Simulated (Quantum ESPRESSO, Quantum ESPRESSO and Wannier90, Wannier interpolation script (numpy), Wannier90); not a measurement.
# 1T TaSSe monolayer: spin Hall conductivity from Wannier functions

How well does 1T TaSSe monolayer turn a charge current into a spin current?

Program: Quantum ESPRESSO and Wannier90. Level of theory: PBE, plane waves, spinors with spin–orbit coupling; Wannier interpolation. Results are calculated unless marked as measured.

**1. The structure**

The cell holds 3 atoms: 1 Ta, 1 S and 1 Se. Its edges and angles: a = 3.876 Å, b = 3.876 Å, c = 16.250 Å, α = 90.0°, β = 90.0°, γ = 120.0°. own sheet built from covalent radii, 13 A of vacuum; start for a relaxation. Vacuum lies along c.

 

**2. Coarse relaxation**

The built sheet is only a guess, so atoms and in-plane cell are relaxed first, cheaply: no spin–orbit coupling and a coarse mesh. The height of the cell is held.

Contents of relax.in:

```
&control
  calculation = 'vc-relax', prefix = 'w', outdir = './tmp', pseudo_dir = './pseudo', forc_conv_thr = 2e-03, etot_conv_thr = 1e-5, nstep = 45
/
&system
  ibrav = 0, nat = 3, ntyp = 3
  ecutwfc = 77
  occupations = 'smearing', smearing = 'fd', degauss = 0.003675
/
&electrons
  conv_thr = 1e-09, mixing_beta = 0.4, electron_maxstep = 100
/
&ions
/
&cell
  cell_dofree = '2Dxy', press_conv_thr = 2.0
/
CELL_PARAMETERS angstrom
 3.8759000000 0.0000000000 0.0000000000
 -1.9379500000 3.3566280000 0.0000000000
 0.0000000000 0.0000000000 16.2500000000
ATOMIC_SPECIES
 Ta 1.0 Ta.upf
 S 1.0 S.upf
 Se 1.0 Se.upf
ATOMIC_POSITIONS crystal
 Ta 0.0000000000 0.0000000000 0.5051312700
 S 0.3333333300 0.6666666700 0.5975515400
 Se 0.6666666700 0.3333333300 0.3973171800
K_POINTS automatic
 5 5 1 0 0 0
```

Run with:

```console
> OMP_NUM_THREADS=1 mpirun -n 4 pw.x -nk 4 -in relax.in > relax.out
```

The log of the run:

```text
[excerpt: banner, timings and solver notes left out]
Program PWSCF v.7.5 starts
     bravais-lattice index     =            0
     lattice parameter (alat)  =       7.3244  a.u.
     unit-cell volume          =    1426.6773 (a.u.)^3
     number of atoms/cell      =            3
     number of atomic types    =            3
     number of electrons       =        35.00
     number of Kohn-Sham states=           22
[...]
Called by electrons:
     Called by c_bands:
     Called by *egterg:
     Called by h_psi:
                                        0.00s GPU  (    1113 calls)
     General routines
     Parallel routines
=------------------------------------------------------------------------------=
   JOB DONE.
=------------------------------------------------------------------------------=
=------------------------------------------------------------------------------=
   JOB DONE.
=------------------------------------------------------------------------------=
[key lines of the parts left out:]
!    total energy              =    -394.95426853 Ry
the Fermi energy is     1.1632 ev
convergence has been achieved in  13 iterations
```

It took 3.5 min on 4 MPI ranks of Arm Neoverse V1, shared host.

Over 12 geometries the lattice constant goes from 3.876 to 3.462 Å and the thickness between the outer atoms from 3.25 to 3.15 Å; the total force ends at 0.0076 eV/Å.

**3. Relaxation**

A finer mesh and a tighter force limit finish the relaxation; a new start also renews the basis for the changed cell.

Contents of relax.in:

```
&control
  calculation = 'vc-relax', prefix = 'w', outdir = './tmp', pseudo_dir = './pseudo', forc_conv_thr = 4e-04, etot_conv_thr = 1e-5, nstep = 45
/
&system
  ibrav = 0, nat = 3, ntyp = 3
  ecutwfc = 77
  occupations = 'smearing', smearing = 'fd', degauss = 0.003675
/
&electrons
  conv_thr = 1e-09, mixing_beta = 0.4, electron_maxstep = 100
/
&ions
/
&cell
  cell_dofree = '2Dxy', press_conv_thr = 0.5
/
CELL_PARAMETERS angstrom
 3.4615488401 0.0000000000 0.0000000000
 -1.7307744200 2.9977892319 0.0000000000
 0.0000000000 0.0000000000 16.2500000000
ATOMIC_SPECIES
 Ta 1.0 Ta.upf
 S 1.0 S.upf
 Se 1.0 Se.upf
ATOMIC_POSITIONS crystal
 Ta -0.0000000000 -0.0000000000 0.5039599135
 S 0.3333333333 0.6666666667 0.5949269602
 Se 0.6666666667 0.3333333333 0.4011131162
K_POINTS automatic
 7 7 1 0 0 0
```

The log of the run:

```text
[excerpt: banner, timings and solver notes left out]
[banner, memory and clock lines left out]
     bravais-lattice index     =            0
     lattice parameter (alat)  =       6.5414  a.u.
     unit-cell volume          =    1137.9457 (a.u.)^3
     number of atoms/cell      =            3
     number of atomic types    =            3
     number of electrons       =        35.00
     number of Kohn-Sham states=           22
[...]
total   stress  (Ry/bohr**3)                   (kbar)     P=       -0.71
  -0.00000231   0.00000000   0.00000000           -0.34        0.00        0.00
   0.00000000  -0.00000231   0.00000000            0.00       -0.34        0.00
   0.00000000   0.00000000  -0.00000982            0.00        0.00       -1.44
     XML data file, charge density, pseudopotentials, collected wavefunctions
                                        0.00s GPU  (     669 calls)
                                        0.00s GPU  (     669 calls)
[key lines of the parts left out:]
!    total energy              =    -394.95044361 Ry
the Fermi energy is     1.1918 ev
convergence has been achieved in  14 iterations
```

Elapsed: 1.7 min, on 4 MPI ranks.

Over 8 geometries the lattice constant goes from 3.462 to 3.443 Å and the thickness between the outer atoms from 3.15 to 3.18 Å; the total force ends at 0.0077 eV/Å.

**4. SCF on spinors**

A spin Hall current needs spin–orbit coupling here, so the states are spinors from the start. The run fixes the density and the energy scale for the windows of the Wannier step.

Contents of scf.in:

```
&control
  calculation = 'scf', prefix = 'w', outdir = './tmp', pseudo_dir = './pseudo'
/
&system
  ibrav = 0, nat = 3, ntyp = 3
  ecutwfc = 73
  occupations = 'smearing', smearing = 'fd', degauss = 0.003675
  nbnd = 49
  noncolin = .true., lspinorb = .true.
/
&electrons
  conv_thr = 1e-09, mixing_beta = 0.4, mixing_mode = 'plain', electron_maxstep = 100
/
CELL_PARAMETERS angstrom
 3.44341454 0.00000000 0.00000000
 -1.72170727 2.98208447 0.00000000
 0.00000000 0.00000000 16.25000000
ATOMIC_SPECIES
 Ta 1.0 Ta.upf
 S 1.0 S.upf
 Se 1.0 Se.upf
ATOMIC_POSITIONS crystal
 Ta -0.00000000 -0.00000000 0.50435442
 S 0.33333333 0.66666667 0.59561138
 Se 0.66666667 0.33333333 0.40003419
K_POINTS automatic
 7 7 1 0 0 0
```

Run with:

```console
> OMP_NUM_THREADS=1 mpirun -n 4 pw.x -nk 4 -in scf.in > scf.out
```

The log of the run:

```text
[excerpt: banner, timings and solver notes left out]
[banner, memory and clock lines left out]
     bravais-lattice index     =            0
     lattice parameter (alat)  =       6.5071  a.u.
     unit-cell volume          =    1126.0540 (a.u.)^3
     number of atoms/cell      =            3
     number of atomic types    =            3
     number of electrons       =        35.00
     number of Kohn-Sham states=           49
     kinetic-energy cutoff     =      73.0000  Ry
     charge density cutoff     =     292.0000  Ry
     scf convergence threshold =      1.0E-09
     mixing beta               =       0.4000
     number of iterations used =            8  plain     mixing
     Exchange-correlation= PBE
                           (   1   4   3   4   0   0   0)
     Non magnetic calculation with spin-orbit
     celldm(1)=   6.507110  celldm(2)=   0.000000  celldm(3)=   0.000000
     celldm(4)=   0.000000  celldm(5)=   0.000000  celldm(6)=   0.000000
     crystal axes: (cart. coord. in units of alat)
               a(1) = (   1.000000   0.000000   0.000000 )
               a(2) = (  -0.500000   0.866025   0.000000 )
               a(3) = (   0.000000   0.000000   4.719153 )
     reciprocal axes: (cart. coord. in units 2 pi/alat)
               b(1) = (  1.000000  0.577350 -0.000000 )
               b(2) = (  0.000000  1.154701  0.000000 )
               b(3) = (  0.000000 -0.000000  0.211902 )
     PseudoPot. # 1 for Ta read from file:
     ./pseudo/Ta.upf
     Pseudo is Norm-conserving + core correction, Zval = 13.0
     Generated using ONCVPSP code by D. R. Hamann
     PseudoPot. # 2 for S  read from file:
     ./pseudo/S.upf
     Pseudo is Norm-conserving + core correction, Zval =  6.0
     Generated using ONCVPSP code by D. R. Hamann
     PseudoPot. # 3 for Se read from file:
     ./pseudo/Se.upf
     Pseudo is Norm-conserving + core correction, Zval = 16.0
     Generated using ONCVPSP code by D. R. Hamann
     atomic species   valence    mass     pseudopotential
     Ta               13.00     1.00000     Ta( 1.00)
     S                 6.00     1.00000     S ( 1.00)
     Se               16.00     1.00000     Se( 1.00)
      6 Sym. Ops. (no inversion) found
   Cartesian axes
     site n.     atom                  positions (alat units)
         1        Ta     tau(   1) = (   0.0000000   0.0000000   2.3801257  )
[... cut ...]
     5.4887   5.4895   5.6002   5.6157   6.2349   6.2503   6.4479   6.4954
     8.2854
          k = 0.1429 0.2474 0.0000 ( 11821 PWs)   bands (ev):
   -67.5513 -67.5513 -47.2064 -47.2063 -47.1930 -47.1928 -46.3154 -46.3151
   -46.3063 -46.3062 -46.2962 -46.2960 -40.4269 -40.4267 -31.7647 -31.7626
   -31.6891 -31.6886 -12.7165 -12.7080 -12.0393 -12.0073  -4.0025  -3.9888
    -3.6686  -3.6051  -2.7520  -2.6984  -2.0771  -1.9686  -1.3671  -1.2887
    -0.6943  -0.5734   1.3441   1.4197   1.9255   2.0688   3.0256   3.1086
     4.4857   4.5428   4.8151   4.9310   6.4764   6.4803   7.0368   7.0535
     7.7470
          k = 0.1429 0.4124 0.0000 ( 11856 PWs)   bands (ev):
   -67.5481 -67.5481 -47.2061 -47.2060 -47.1929 -47.1928 -46.3149 -46.3146
   -46.3065 -46.3062 -46.2960 -46.2958 -40.4420 -40.4417 -31.8326 -31.8297
   -31.6931 -31.6922 -12.0874 -12.0830 -11.8314 -11.8098  -4.4388  -4.4217
    -3.7467  -3.7126  -2.9172  -2.8946  -2.6493  -2.5692  -1.7846  -1.7451
    -1.3107  -1.2374   1.2148   1.2671   2.4591   2.5356   3.6643   3.7105
     4.5141   4.5842   5.8498   5.9340   7.0235   7.0533   7.5275   7.5451
     7.9468
          k = 0.1429 0.5774 0.0000 ( 11888 PWs)   bands (ev):
   -67.5466 -67.5466 -47.2060 -47.2059 -47.1930 -47.1929 -46.3147 -46.3145
   -46.3068 -46.3063 -46.2960 -46.2959 -40.4488 -40.4484 -31.8625 -31.8591
   -31.6947 -31.6938 -11.9426 -11.9299 -11.5364 -11.5285  -5.0649  -5.0584
    -3.7195  -3.6516  -2.8719  -2.8209  -2.6488  -2.5611  -1.9464  -1.8709
    -1.5806  -1.5170   1.1042   1.1275   3.1784   3.2144   3.5855   3.6631
     4.9020   4.9249   5.6971   5.7572   6.8470   6.9400   7.1563   7.1952
     8.8038
          k = 0.2857 0.4949 0.0000 ( 11899 PWs)   bands (ev):
   -67.5463 -67.5463 -47.2060 -47.2058 -47.1930 -47.1928 -46.3147 -46.3143
   -46.3069 -46.3062 -46.2960 -46.2959 -40.4504 -40.4499 -31.8595 -31.8541
   -31.7076 -31.7060 -11.7678 -11.7270 -11.6407 -11.6289  -4.4381  -4.4165
    -3.8998  -3.8379  -3.3298  -3.2910  -2.5499  -2.5063  -2.3626  -2.3394
    -1.8892  -1.8534   2.0599   2.1679   2.3388   2.4476   3.3690   3.4139
     4.6745   4.7716   5.9017   6.0091   7.1377   7.1658   8.2096   8.3553
     8.5075
     the Fermi energy is     1.1921 ev
!    total energy              =    -395.16343400 Ry
     estimated scf accuracy    <          7.3E-10 Ry
     smearing contrib. (-TS)   =      -0.00231598 Ry
     internal energy E=F+TS    =    -395.16111803 Ry
     The total energy is F=E-TS. E is the sum of the following terms:
     one-electron contribution =   -1289.08391669 Ry
     hartree contribution      =     642.11487811 Ry
     xc contribution           =     -84.42292149 Ry
     ewald contribution        =     336.23084204 Ry
     convergence has been achieved in  11 iterations
     XML data file, charge density, pseudopotentials, collected wavefunctions
                                        0.00s GPU  (     129 calls)
                                        0.00s GPU  (     129 calls)
```

Wall time 59 s (4 MPI ranks); 3.9 min of CPU time.

This step gave:

```
Fermi energy : 1.192 eV
```

The run, held to time reversal, converged; its Fermi energy lies at 1.19 eV on this program's zero.

**5. States along a path**

A path that lies mostly off the mesh serves as the test of the interpolation.

Contents of bands.in:

```
&control
  calculation = 'bands', prefix = 'w', outdir = './tmp', pseudo_dir = './pseudo', verbosity = 'low'
/
&system
  ibrav = 0, nat = 3, ntyp = 3
  ecutwfc = 73
  occupations = 'smearing', smearing = 'fd', degauss = 0.003675
  nbnd = 49
  noncolin = .true., lspinorb = .true.
/
&electrons
  conv_thr = 1e-09, mixing_beta = 0.4, mixing_mode = 'plain', electron_maxstep = 100, diago_full_acc = .true.
/
CELL_PARAMETERS angstrom
 3.44341454 0.00000000 0.00000000
 -1.72170727 2.98208447 0.00000000
 0.00000000 0.00000000 16.25000000
ATOMIC_SPECIES
 Ta 1.0 Ta.upf
 S 1.0 S.upf
 Se 1.0 Se.upf
ATOMIC_POSITIONS crystal
 Ta -0.00000000 -0.00000000 0.50435442
 S 0.33333333 0.66666667 0.59561138
 Se 0.66666667 0.33333333 0.40003419
K_POINTS crystal_b
4
 0.00000000 0.00000000 0.00000000 10
 0.50000000 0.00000000 0.00000000 10
 0.33333333 0.33333333 0.00000000 10
 0.00000000 0.00000000 0.00000000 10
```

Run with:

```console
> OMP_NUM_THREADS=1 mpirun -n 4 pw.x -nk 4 -in bands.in > bands.out
```

The log of the run:

```text
[excerpt: banner, timings and solver notes left out]
[banner, memory and clock lines left out]
     bravais-lattice index     =            0
     lattice parameter (alat)  =       6.5071  a.u.
     unit-cell volume          =    1126.0540 (a.u.)^3
     number of atoms/cell      =            3
     number of atomic types    =            3
     number of electrons       =        35.00
     number of Kohn-Sham states=           49
     kinetic-energy cutoff     =      73.0000  Ry
     charge density cutoff     =     292.0000  Ry
     Exchange-correlation= PBE
[...]
-67.5552 -67.5552 -47.2068 -47.2068 -47.1930 -47.1930 -46.3161 -46.3161
   -46.3059 -46.3059 -46.2964 -46.2964 -40.4070 -40.4070 -31.6912 -31.6912
   -31.6658 -31.6658 -13.4537 -13.4537 -12.1787 -12.1787  -4.8717  -4.8717
    -2.4674  -2.4674  -2.4128  -2.4128  -1.4205  -1.4205   0.6766   0.6766
     0.9285   0.9285   1.1971   1.1971   1.3307   1.3307   1.6658   1.6658
     5.0779   5.0779   5.1425   5.1425   5.1500   5.1500   5.8487   5.8487
     6.2987
     XML data file, pseudopotentials, collected wavefunctions
                                        0.00s GPU  (     682 calls)
                                        0.00s GPU  (     682 calls)
```

Elapsed: 3.5 min, on 4 MPI ranks.

**6. States on the Wannier mesh**

This interface needs every point of a uniform mesh, without symmetry, and many empty states for the outer window.

Contents of nscf.in:

```
&control
  calculation = 'nscf', prefix = 'w', outdir = './tmp', pseudo_dir = './pseudo', verbosity = 'low'
/
&system
  ibrav = 0, nat = 3, ntyp = 3
  ecutwfc = 73
  occupations = 'smearing', smearing = 'fd', degauss = 0.003675
  nbnd = 112
  noncolin = .true., lspinorb = .true.
  nosym = .true., noinv = .true.
/
&electrons
  conv_thr = 1e-09, mixing_beta = 0.4, mixing_mode = 'plain', electron_maxstep = 100, diago_full_acc = .true.
/
CELL_PARAMETERS angstrom
 3.44341454 0.00000000 0.00000000
 -1.72170727 2.98208447 0.00000000
 0.00000000 0.00000000 16.25000000
ATOMIC_SPECIES
 Ta 1.0 Ta.upf
 S 1.0 S.upf
 Se 1.0 Se.upf
ATOMIC_POSITIONS crystal
 Ta -0.00000000 -0.00000000 0.50435442
 S 0.33333333 0.66666667 0.59561138
 Se 0.66666667 0.33333333 0.40003419
K_POINTS crystal
25
 0.0000000000 0.0000000000 0.0000000000 0.04000000
 0.0000000000 0.2000000000 0.0000000000 0.04000000
 0.0000000000 0.4000000000 0.0000000000 0.04000000
 ... (the rest of the uniform mesh)
```

Run with:

```console
> OMP_NUM_THREADS=1 mpirun -n 4 pw.x -nk 4 -in nscf.in > nscf.out
```

The log of the run:

```text
[excerpt: banner, timings and solver notes left out]
[banner, memory and clock lines left out]
     bravais-lattice index     =            0
     lattice parameter (alat)  =       6.5071  a.u.
     unit-cell volume          =    1126.0540 (a.u.)^3
     number of atoms/cell      =            3
     number of atomic types    =            3
     number of electrons       =        35.00
     number of Kohn-Sham states=          112
     kinetic-energy cutoff     =      73.0000  Ry
     charge density cutoff     =     292.0000  Ry
[...]
14.5944  14.6074  14.6809  14.6926  15.0387  15.0484  15.4547  15.4913
    15.8897  15.8980  15.9702  16.0060  16.2059  16.2277  16.7582  16.7764
    17.7211  17.7339  18.0448  18.0514  18.2832  18.3530  18.9797  18.9870
    19.4457  19.4540  19.8550  19.8662  20.2405  20.2921  20.3720  20.3918
    20.8412  20.8626  21.2377  21.2737  22.3421  22.3723  22.4897  22.5356
     the Fermi energy is     1.1914 ev
     (compare with:     1.1921 eV, computed in scf)
     XML data file, pseudopotentials, collected wavefunctions
                                        0.00s GPU  (     455 calls)
                                        0.00s GPU  (     455 calls)
```

It took 8.6 min on 4 MPI ranks.

**7. Overlaps, projections and spin matrices**

Overlaps between neighbouring points give spreads and the position operator; the spin matrices serve the spin current.

Contents of pw2wan.in:

```
&inputpp
  outdir = './tmp', prefix = 'w', seedname = 'w'
  write_mmn = .true., write_amn = .true., write_spn = .true., spn_formatted = .true.
/
```

Run with:

```console
> OMP_NUM_THREADS=1 mpirun -n 4 pw2wannier90.x -in pw2wan.in > pw2wannier90.out
```

The log of the run:

```text
[excerpt: banner, timings and solver notes left out]
[banner, memory and clock lines left out]
     Reading nscf_save data
     ./tmp/w.save/
     IMPORTANT: XC functional enforced from input :
     Exchange-correlation= PBE
                           (   1   4   3   4   0   0   0)
     Any further DFT definition will be discarded
     Please, verify this is what you really want
     Reading collected, re-writing distributed wavefunctions
      Spin CASE ( non-collinear )
  Wannier mode is: standalone
  -----------------
  *** Reading nnkp
  -----------------
[...]
0.000000    0.000000    2.380105  2  1  1    1.000000
[... cut ...]
  *** Compute  A projections
  Number of local k points =       25
  AMN calculated
  ---------------
  *** Compute  M
  ---------------
  Number of local k points =       25
  MMN calculated
  ------------------
  *** Compute  Spin
  ------------------
  Number of local k points =       25
  SPIN calculated
  *** Orbital terms are not computed
  *** SHC terms are not computed
  ----------------
  *** Write bands
  ----------------
  *** Plot info is not printed
  *** Parity info is not printed
  ------------
  *** Stop pp
  ------------
     Internal routines:
     Internal routines:
```

It took 54 s on 4 MPI ranks; 3.6 min of CPU time.

[end of part 1 of 3]

[Logs and program files are shortened in this print: banners, set-up blocks, solver, clock and traceback lines can be left out without a mark of their own.]

[Logs are printed without paths, hosts, clocks, repeated set-up lines and the standing remarks that a program may print on its own settings, such as how far it seeks lower states.]

[Hosts, paths, dates, database ids (printed as entryN), source tags and the programs' standing remarks are cut or masked in the printed files.]

[Where a cell is said to come from a database of computed structures, the database is the Materials Project.]

[Lattice constants of own cells that a recipe calls measured were typed without a cited source.]
